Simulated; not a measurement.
## Phonons of SiBRh3 (Rh3SiB antiperovskite)

Question: is the lattice of SiBRh3 (Rh3SiB antiperovskite) stable, and if so, what are its coupling constant and resistivity?

Main program and level: unnamed code; DFT LDA, scalar-relativistic, plane waves, PAW.

The structure was built from a prototype and need not be the compound's stable phase.

## Step 1: Starting point

The structure is cubic, space group Pm-3m (No. 221). Conventional cell: a = 4.024 Å, b = 4.024 Å, c = 4.024 Å, α = 90.00°, β = 90.00°, γ = 90.00°. Si has 12 Rh at 2.85 Å nearest. Nearest to Rh lie 2 B at 2.01 Å and 8 Rh at 2.85 Å and 4 Si at 2.85 Å. B has 6 Rh at 2.01 Å nearest. Farther neighbours are not listed.

## Step 2: Rough relaxation

The start is far from rest, so a relaxation with loose thresholds does the first part.

input.yaml reads:

```yaml
crystal:
  lattice:
    - [4.0239, 0.0, 0.0]
    - [0.0, 4.0239, 0.0]
    - [0.0, 0.0, 4.0239]
  atoms:
    - { symbol: Si, position: [0.0, 0.0, 0.0] }
    - { symbol: Rh, position: [0.5, 0.5, 0.0] }
    - { symbol: Rh, position: [0.5, 0.0, 0.5] }
    - { symbol: Rh, position: [0.0, 0.5, 0.5] }
    - { symbol: B, position: [0.5, 0.5, 0.5] }
kpoints:
  mp_grid: { grid: [6, 6, 6] }
hamiltonian:
  xc: lda
scf:
  occupations: { method: gaussian, width: 0.1 }
output:
  forces: true
  stress: true
  eigenvalues: true
relax:
  adjacent_minimum: "off"
  f_tol: 0.05
  max_steps: 80
  cell: { stress_tol: 0.5 }
```

On the command line:

```bash
$ dft run input.yaml --threads 4 --pin off --max-ram 16384MiB --backend cpu --events-out ev --progress --plain --runs-dir out
```

Numbers of over 12 decimals in the logs are rounded to 6 here.

What it wrote:

```text
The last accepted step is kept in <dir> (removed where the run ends without a failure and the disk answers)
Engine: dft, aarch64-unknown-linux-gnu
Pseudopotentials: kind: paw
Pseudopotential: Si, paw, valence charge 4, recommended cutoff 420 eV (normal), Si.paw
Pseudopotential: Rh, paw, valence charge 17, recommended cutoff 420 eV (normal), Rh.paw
Pseudopotential: B, paw, valence charge 3, recommended cutoff 420 eV (normal), B.paw
Functional definition: SPW92
  exchange = slater_x
  correlation = pw_c
Crystal: 5 atoms, lattice volume = 65.154 Å³
Basis set: ecut = 420 eV, 1309 PW (Γ)
Bands: 35, of which v1, the nominal top of the filled ones, is band 29 counted from 1 (28 counted from 0)
Symmetry: 48 space group operations
Space group: Pm-3m (ITA 221), of the structure as read, at distance tolerance 4.0e-5 Å
k-points: 20 of 216
Non-local potential: Si, projectors of the file, l = 0: 2, l = 1: 2, l = 2: 2
Non-local potential: Rh, projectors of the file, l = 0: 3, l = 1: 2, l = 2: 2, l = 3: 1
Non-local potential: B, projectors of the file, l = 0: 2, l = 1: 2, l = 2: 1
PAW form: soft (Blöchl's): semilocal exchange-correlation on the pseudo side does not see the compensation charge
PAW frozen core: Si, regenerated for the run's functional, and the local potential with it (the file was generated under x = pbe(κ = 0.804, μ = 0.219515), c = pbe(β = 0.066725))
PAW frozen core: Rh, regenerated for the run's functional, and the local potential with it (the file was generated under x = pbe(κ = 0.804, μ = 0.219515), c = pbe(β = 0.066725))
PAW frozen core: B, regenerated for the run's functional, and the local potential with it (the file was generated under x = pbe(κ = 0.804, μ = 0.219515), c = pbe(β = 0.066725))
PAW one-centre angular grid: Si, 110 points (default); XC on 64 Gauss nodes
PAW one-centre angular grid: Rh, 590 points (default); XC on 64 Gauss nodes
PAW one-centre angular grid: B, 110 points (default); XC on 64 Gauss nodes
Initial density: superposition of atomic densities (neutral atoms: chi_scale 0, normalization atom), corrected by the library's trained network
Initial wavefunctions: pseudopotential atomic-orbital guess
Functional: x = slater, c = lda
SCF iter   1: F=—  HF=-19595.215501 eV  |F-HF|=—  |Δ(HF+E_count)|=         —  Δρ=1.47e-2  dr2=1.01e-1  ethr=1.77e-3  ⟨swp⟩=5.3  Hψ=2641  notcnv=0
preconditioner: auto → Kerker (q_TF=auto, 2.676 Å⁻¹)  [metal: Δε(μ)=0.033 eV  Ē_g=6.570 eV  σ=0.100 eV  W_gap=0.18  n_scr=18 (ndim 8)  ℏωp=26.8 eV  f_vac=0.000  D(μ)=2.65/eV (n_scr^D=26)]
SCF iter   2: F=—  HF=-19595.203609 eV  |F-HF|=—  |Δ(HF+E_count)|=   1.19e-2  Δρ=7.79e-3  dr2=3.53e-2  ethr=1.74e-4  ⟨swp⟩=1.0  Hψ=860  notcnv=0
SCF iter   3: F=—  HF=-19595.195602 eV  |F-HF|=—  |Δ(HF+E_count)|=   8.01e-3  Δρ=1.05e-3  dr2=1.45e-3  ethr=6.09e-5  ⟨swp⟩=1.9  Hψ=783  notcnv=0
SCF iter   4: F=—  HF=-19595.195246 eV  |F-HF|=—  |Δ(HF+E_count)|=   3.56e-4  Δρ=2.56e-4  dr2=2.33e-5  ethr=2.50e-6  ⟨swp⟩=2.0  Hψ=946  notcnv=0
SCF iter   5: F=—  HF=-19595.195245 eV  |F-HF|=—  |Δ(HF+E_count)|=   5.10e-7  Δρ=4.68e-5  dr2=1.24e-6  ethr=4.01e-8  ⟨swp⟩=2.2  Hψ=1062  notcnv=0
SCF iter   6: F=-19595.195245 eV  HF=-19595.195245 eV  |F-HF|=2.44e-8  |Δ(HF+E_count)|=   1.59e-7  Δρ=1.17e-5  dr2=6.32e-8  ethr=1.72e-10  ⟨swp⟩=7.5  Hψ=2914  notcnv=0
SCF 1 converged in 6 iterations: F = -19595.195245 eV  dr2 = 6.32e-8
  greatest PAW one-centre occupation: 1.000 electrons in one spin orbital (limit 2), on the Rh atom at site 1 (counted from 0), in its partial waves of l = 0
relax step   1: F+E_penalty+E_count = -19595.19524485 eV  Δ(F+E_penalty+E_count) = +0.000e0 eV  max|allowed force component| = 6.317e-29 eV/Å  Δτ_max = 0.0000 Å  P = -8.960 GPa  Ω = 65.154 Å³  (6 SCF iters, dr2 threshold 1.00e-7 eV, accepted)
Crystal: 5 atoms, lattice volume = 62.194 Å³
Basis set: ecut = 420 eV, 1213 PW (Γ)
Initial density: handed on by an earlier stage of this run
Initial wavefunctions: those handed on with the density
iter 1 solved again at ethr=9.91e-5 eV; its pass at ethr=3.10e-3 eV (dr2=5.75e-2 eV) is discarded
SCF iter   1: F=—  HF=-19595.285951 eV  |F-HF|=—  |Δ(HF+E_count)|=         —  Δρ=8.21e-3  dr2=5.89e-2  ethr=9.91e-5  ⟨swp⟩=1.0  Hψ=3108  notcnv=0
preconditioner: auto → Kerker (q_TF=auto, 2.697 Å⁻¹)  [metal: Δε(μ)=0.032 eV  Ē_g=6.871 eV  σ=0.100 eV  W_gap=0.18  n_scr=18 (ndim 8)  ℏωp=27.5 eV  f_vac=0.000  D(μ)=2.65/eV (n_scr^D=26)]
SCF iter   2: F=—  HF=-19595.275111 eV  |F-HF|=—  |Δ(HF+E_count)|=   1.08e-2  Δρ=4.32e-3  dr2=1.75e-2  ethr=9.91e-5  ⟨swp⟩=1.5  Hψ=723  notcnv=0
SCF iter   3: F=—  HF=-19595.270374 eV  |F-HF|=—  |Δ(HF+E_count)|=   4.74e-3  Δρ=5.89e-4  dr2=3.78e-4  ethr=3.02e-5  ⟨swp⟩=2.0  Hψ=875  notcnv=0
SCF iter   4: F=—  HF=-19595.270278 eV  |F-HF|=—  |Δ(HF+E_count)|=   9.60e-5  Δρ=1.04e-4  dr2=5.64e-6  ethr=6.51e-7  ⟨swp⟩=2.0  Hψ=993  notcnv=0
iter 5 did not close the SCF: its close was put off for the readings that it lacked (scf_convergence_deferred on its scf_iter line)
SCF iter   5: F=-19595.270278 eV  HF=-19595.270278 eV  |F-HF|=2.52e-7  |Δ(HF+E_count)|=   3.52e-7  Δρ=2.54e-5  dr2=3.95e-7  ethr=9.72e-9  ⟨swp⟩=2.4  Hψ=1084  notcnv=0
SCF iter   6: F=-19595.270278 eV  HF=-19595.270278 eV  |F-HF|=2.15e-8  |Δ(HF+E_count)|=   9.19e-8  Δρ=7.03e-6  dr2=3.91e-8  ethr=6.81e-10  ⟨swp⟩=2.8  Hψ=2555  notcnv=0
SCF 2 converged in 6 iterations: F = -19595.270278 eV  dr2 = 3.91e-8
  greatest PAW one-centre occupation: 1.000 electrons in one spin orbital (limit 2), on the Rh atom at site 3 (counted from 0), in its partial waves of l = 0
relax step   2: F+E_penalty+E_count = -19595.27027792 eV  Δ(F+E_penalty+E_count) = -7.503e-2 eV  max|allowed force component| = 3.378e-29 eV/Å  Δτ_max = 0.0000 Å  P = +1.569 GPa  Ω = 62.194 Å³  energy of the carried Pulay correction = +2.359e-3 eV  (6 SCF iters, dr2 threshold 5.00e-7 eV, accepted)
Crystal: 5 atoms, lattice volume = 62.618 Å³
Basis set: ecut = 420 eV, 1237 PW (Γ)
iter 1 solved again at ethr=2.21e-6 eV; its pass at ethr=3.10e-3 eV (dr2=1.28e-3 eV) is discarded
SCF iter   1: F=—  HF=-19595.272187 eV  |F-HF|=—  |Δ(HF+E_count)|=         —  Δρ=1.21e-3  dr2=1.30e-3  ethr=2.21e-6  ⟨swp⟩=2.1  Hψ=3038  notcnv=0
preconditioner: auto → Kerker (q_TF=auto, 2.694 Å⁻¹)  [metal: Δε(μ)=0.033 eV  Ē_g=6.829 eV  σ=0.100 eV  W_gap=0.18  n_scr=18 (ndim 8)  ℏωp=27.4 eV  f_vac=0.000  D(μ)=2.68/eV (n_scr^D=26)]
SCF iter   2: F=—  HF=-19595.271947 eV  |F-HF|=—  |Δ(HF+E_count)|=   2.40e-4  Δρ=6.42e-4  dr2=3.90e-4  ethr=2.21e-6  ⟨swp⟩=1.5  Hψ=723  notcnv=0
SCF iter   3: F=—  HF=-19595.271837 eV  |F-HF|=—  |Δ(HF+E_count)|=   1.10e-4  Δρ=8.43e-5  dr2=7.59e-6  ethr=6.72e-7  ⟨swp⟩=2.0  Hψ=872  notcnv=0
iter 4 did not close the SCF: its close was put off for the readings that it lacked (scf_convergence_deferred on its scf_iter line)
SCF iter   4: F=-19595.271835 eV  HF=-19595.271835 eV  |F-HF|=6.09e-8  |Δ(HF+E_count)|=   1.87e-6  Δρ=1.51e-5  dr2=1.11e-7  ethr=1.31e-8  ⟨swp⟩=2.0  Hψ=965  notcnv=0
iter 5 did not close the SCF: its close was put off for the readings that it lacked (scf_convergence_deferred on its scf_iter line)
SCF iter   5: F=-19595.271835 eV  HF=-19595.271835 eV  |F-HF|=4.86e-9  |Δ(HF+E_count)|=   7.56e-9  Δρ=3.53e-6  dr2=7.78e-9  ethr=1.92e-10  ⟨swp⟩=2.5  Hψ=1132  notcnv=0
SCF iter   6: F=-19595.271835 eV  HF=-19595.271835 eV  |F-HF|=4.33e-10  |Δ(HF+E_count)|=   1.84e-9  Δρ=1.00e-6  dr2=7.97e-10  ethr=1.34e-11  ⟨swp⟩=1.2  Hψ=1765  notcnv=0
SCF 3 converged in 6 iterations: F = -19595.271835 eV  dr2 = 7.97e-10
  greatest PAW one-centre occupation: 1.000 electrons in one spin orbital (limit 2), on the Rh atom at site 2 (counted from 0), in its partial waves of l = 0
relax step   3: F+E_penalty+E_count = -19595.27183518 eV  Δ(F+E_penalty+E_count) = -1.557e-3 eV  max|allowed force component| = 1.345e-29 eV/Å  Δτ_max = 0.0000 Å  P = -0.121 GPa  Ω = 62.618 Å³  energy of the carried Pulay correction = +2.014e-3 eV  (6 SCF iters, dr2 threshold 5.00e-7 eV, accepted)
Initial wavefunctions: pseudopotential atomic-orbital guess (no wavefunctions were taken with the density)
iter 1 solved again at ethr=1.68e-7 eV; its pass at ethr=3.10e-3 eV (dr2=9.72e-5 eV) is discarded
SCF iter   1: F=—  HF=-19595.270020 eV  |F-HF|=—  |Δ(HF+E_count)|=         —  Δρ=8.57e-5  dr2=4.60e-7  ethr=1.68e-7  ⟨swp⟩=3.0  Hψ=4266  notcnv=0
preconditioner: auto → Kerker (q_TF=auto, 2.694 Å⁻¹)  [metal: Δε(μ)=0.034 eV  Ē_g=6.828 eV  σ=0.100 eV  W_gap=0.19  n_scr=18 (ndim 8)  ℏωp=27.4 eV  f_vac=0.000  D(μ)=2.68/eV (n_scr^D=26)]
SCF iter   2: F=—  HF=-19595.270023 eV  |F-HF|=—  |Δ(HF+E_count)|=   3.20e-6  Δρ=4.35e-5  dr2=1.16e-7  ethr=7.94e-10  ⟨swp⟩=2.0  Hψ=1226  notcnv=0
iter 3 did not close the SCF: its close was put off for the readings that it lacked (scf_convergence_deferred on its scf_iter line)
SCF iter   3: F=-19595.270023 eV  HF=-19595.270023 eV  |F-HF|=2.47e-10  |Δ(HF+E_count)|=   1.11e-7  Δρ=2.83e-6  dr2=9.06e-10  ethr=2.01e-10  ⟨swp⟩=2.0  Hψ=993  notcnv=0
iter 4 did not close the SCF: its close was put off for the readings that it lacked (scf_convergence_deferred on its scf_iter line)
SCF iter   4: F=-19595.270023 eV  HF=-19595.270023 eV  |F-HF|=1.82e-11  |Δ(HF+E_count)|=  3.93e-10  Δρ=4.53e-7  dr2=5.51e-11  ethr=1.56e-12  ⟨swp⟩=2.0  Hψ=955  notcnv=0
iter 5 did not close the SCF: its close was put off for the readings that it lacked (scf_convergence_deferred on its scf_iter line)
SCF iter   5: F=-19595.270023 eV  HF=-19595.270023 eV  |F-HF|=7.28e-12  |Δ(HF+E_count)|=    0.00e0  Δρ=1.10e-7  dr2=7.94e-12  ethr=1.00e-12  ⟨swp⟩=1.0  Hψ=700  notcnv=0
iter 6 did not close the SCF: its close was put off for the readings that it lacked (scf_convergence_deferred on its scf_iter line)
SCF iter   6: F=-19595.270023 eV  HF=-19595.270023 eV  |F-HF|=7.28e-12  |Δ(HF+E_count)|=  7.28e-12  Δρ=3.48e-8  dr2=3.06e-13  ethr=1.00e-12  ⟨swp⟩=1.0  Hψ=700  notcnv=0
SCF iter   7: F=-19595.270023 eV  HF=-19595.270023 eV  |F-HF|=3.64e-12  |Δ(HF+E_count)|=  7.28e-12  Δρ=3.84e-9  dr2=5.23e-15  ethr=1.00e-12  ⟨swp⟩=1.0  Hψ=1480  notcnv=0
SCF 4 converged in 7 iterations: F = -19595.270023 eV  dr2 = 5.23e-15
relax step   4: F+E_penalty+E_count = -19595.27002306 eV  Δ(F+E_penalty+E_count) = +1.812e-3 eV  max|allowed force component| = 8.903e-30 eV/Å  Δτ_max = 0.0000 Å  P = -0.144 GPa  Ω = 62.618 Å³  stress off target by 1.44e-1 GPa  SCF on the basis re-selected at this cell (its energy is not comparable with the rows above)  (7 SCF iters)
basis re-selected at this cell: Δ(F+E_penalty+E_count) = +1.812e-3 eV, ΔP = -0.023 GPa vs the last step (what re-selecting the basis moved, of the pressure what is left beyond the Pulay correction that the steps carried, after the strain that the cell walked since its last selection, with what the two solves' SCF thresholds leave and, on support functions, any second-order correction that the steps lacked; it is no m [...]
SCF converged after 7 iterations
Free energy (F): -19595.270023 eV
Harris-Foulkes:  -19595.270023 eV  (|F-HF|=3.64e-12)
Internal energy: -19595.256607 eV  (E = F + TS)
E sigma→0 (E₀):  -19595.263315 eV
Entropy (-TS):   -0.013416 eV (-2.683 meV/atom)
Fermi energy:    18.441816 eV
--- Per-component energies (eV) ---
  E_band       = -389.507731
  E_kinetic    = 1824.449368
  E_local      = -6220.830540  (includes V_loc(G=0)·N_el)
  E_nonlocal   = 1123.181912
  E_hartree    = 2320.890570
  E_xc         = -752.165821
  E_vxc        = -924.480378  (∫ρ·V_xc dr)
  E_paw        = -10953.631604  (= ΣΔE_a)
  E_vpaw       = -833.611593  (= ΣTr[D̂ρ^β])
  E_aug_tail   = 0.002359  (compensation charges beyond the density's cutoff)
  E_ewald      = -6939.150461
  E_core_change = 1.997612  (= ΣΔE_core)
  E_smearing   = -0.013416  (= −TS)
  E_closure    = -0.000000  (closes the sum)
  Σ components = -19595.270023   (vs F -19595.270023, Δ=0.00e0)
--- Forces (eV/Å), atoms counted from 1 ---
  atom   1  Si     0.00000000     0.00000000    -0.00000000
  atom   2  Rh    -0.00000000     0.00000000     0.00000000
  atom   3  Rh     0.00000000     0.00000000     0.00000000
  atom   4  Rh    -0.00000000     0.00000000    -0.00000000
  atom   5  B     -0.00000000    -0.00000000    -0.00000000
  max |Σ_I F_I| component: 3.23e-29 eV/Å
--- Stress (GPa, compression-positive) ---
       -0.143748      -0.000000       0.000000
       -0.000000      -0.143748      -0.000000
        0.000000      -0.000000      -0.143748
  P = ⅓ Tr σ = -0.1437 GPa (-1.437 kbar)
--- Band table (eV; the first three rows and the last of 20) ---
  k-point 0: bands = [... 25 lower, 16.5565, 16.5565, 18.4678, 18.4678, 18.4678, 18.4874, 19.7820, 19.7820, ... 2 higher]
  k-point 1: bands = [... 25 lower, 16.6516, 16.6516, 18.2432, 18.4684, 18.7644, 18.7644, 19.7521, 20.2870, ... 2 higher]
  k-point 2: bands = [... 25 lower, 16.4224, 16.5565, 17.6193, 18.4697, 19.7633, 19.8671, 19.8671, 21.0392, ... 2 higher]
  k-point 19: bands = [... 25 lower, 15.1639, 16.9556, 16.9556, 18.2709, 18.2709, 18.2709, 18.5048, 21.8335, ... 2 higher]
--- Relaxed structure (3 steps of the walk, 3 accepted, 1 SCFs on fresh bases) ---
  F+E_penalty+E_count = -19595.27002306 eV   max|allowed force component| = 8.903e-30 eV/Å   (the final SCF, on the basis selected at the relaxed cell)
  cell:  # Å, volume = 62.6183 Å³
    - [3.971004, 0, 0]
    - [0, 3.971004, 0]
    - [0, 0, 3.971004]
  atoms:
    - { symbol: Si, position: [0, 0, 0] }
    - { symbol: Rh, position: [0.5, 0.5, 0] }
    - { symbol: Rh, position: [0.5, 0, 0.5] }
    - { symbol: Rh, position: [0, 0.5, 0.5] }
    - { symbol: B, position: [0.5, 0.5, 0.5] }
```

Elapsed: 3.3 s, on 4 threads of Arm Neoverse V1, shared host; peak memory 0.38 GiB; 12 s of CPU time.

Relaxation path:

```tsv
step	energy less that of the first step (eV)	largest force component (eV/Å)	pressure (GPa)	volume (Å³)
1	0.0000	0.0000	-8.96	65.15
2	-0.0750	0.0000	1.57	62.19
3	-0.0766	0.0000	-0.12	62.62
4*	-0.0748	0.0000	-0.14	62.62
```

Relaxation steps marked * repeat the geometry before them on a plane-wave basis chosen anew for their cell, so energy and pressure can jump there.

The run keeps the 48 symmetry operations that it works with, so distortions that break them were not tested.

```tsv
conventional cell, symmetrised	before	after	change
a (Å)	4.024	3.971	-1.3 %
b (Å)	4.024	3.971	-1.3 %
c (Å)	4.024	3.971	-1.3 %
volume (Å³/atom)	13.03	12.52	-3.9 %
```

Numbers from this step:

* pressure: -0.1437 GPa
* volume per atom: 12.52 Å³/atom
* metallic on mesh: yes
* gap on the k-mesh: 0 eV

The largest force is now zero by symmetry and the largest stress component 0.14 GPa.

## Step 3: Relaxing cell and atoms

The structure is brought to rest under this functional.

input.yaml, the sections that differ from step 2:

```yaml
crystal:
  lattice:
    - [3.9710039039, 0.0, 0.0]
    - [0.0, 3.9710039039, 0.0]
    - [0.0, 0.0, 3.9710039039]
  atoms:
    - { symbol: Si, position: [0.0, 0.0, 0.0] }
    - { symbol: Rh, position: [0.5, 0.5, 0.0] }
    - { symbol: Rh, position: [0.5, 0.0, 0.5] }
    - { symbol: Rh, position: [0.0, 0.5, 0.5] }
    - { symbol: B, position: [0.5, 0.5, 0.5] }
relax:
  adjacent_minimum: "off"
  f_tol: 0.005
  max_steps: 80
  cell: { stress_tol: 0.05 }
# kpoints, hamiltonian, scf, output: as in step 2
```

What it wrote:

```text
[the first part of the log is left out]
  E_core_change = 1.997612  (= ΣΔE_core)
  E_smearing   = -0.013406  (= −TS)
  E_closure    = -0.000000  (closes the sum)
  Σ components = -19595.270010   (vs F -19595.270010, Δ=0.00e0)
[...]
--- Stress (GPa, compression-positive) ---
        0.013322      -0.000000       0.000000
       -0.000000       0.013322       0.000000
        0.000000       0.000000       0.013322
  P = ⅓ Tr σ = 0.0133 GPa (0.133 kbar)
--- Band table (eV; the first three rows and the last of 20) ---
[...]
--- Relaxed structure (2 steps of the walk, 2 accepted, 1 SCFs on fresh bases) ---
[...]
cell:  # Å, volume = 62.5780 Å³
    - [3.970153, 0, 0]
    - [0, 3.970153, 0]
    - [0, 0, 3.970153]
  atoms:
    - { symbol: Si, position: [0, 0, 0] }
    - { symbol: Rh, position: [0.500000, 0.500000, 0] }
    - { symbol: Rh, position: [0.500000, 0, 0.500000] }
    - { symbol: Rh, position: [0, 0.500000, 0.500000] }
    - { symbol: B, position: [0.500000, 0.500000, 0.500000] }
```

It took 2.5 s on 4 threads; peak memory 0.38 GiB; 8.8 s of CPU time.

Little changed from the start: no atom moved by 0.005 Å and no cell edge by 0.1 %.

This step gave:

```yaml
pressure: 0.01332 GPa
```

The largest force is now zero by symmetry and the largest stress component 0.013 GPa, small enough for phonons.

[end of part 1 of 2]

[Logs are printed without paths, hosts, clocks, repeated set-up lines and the standing remarks that a program may print on its own settings, such as how far it seeks lower states.]

[Hosts, paths, dates, database ids (printed as entryN), source tags and the programs' standing remarks are cut or masked in the printed files.]
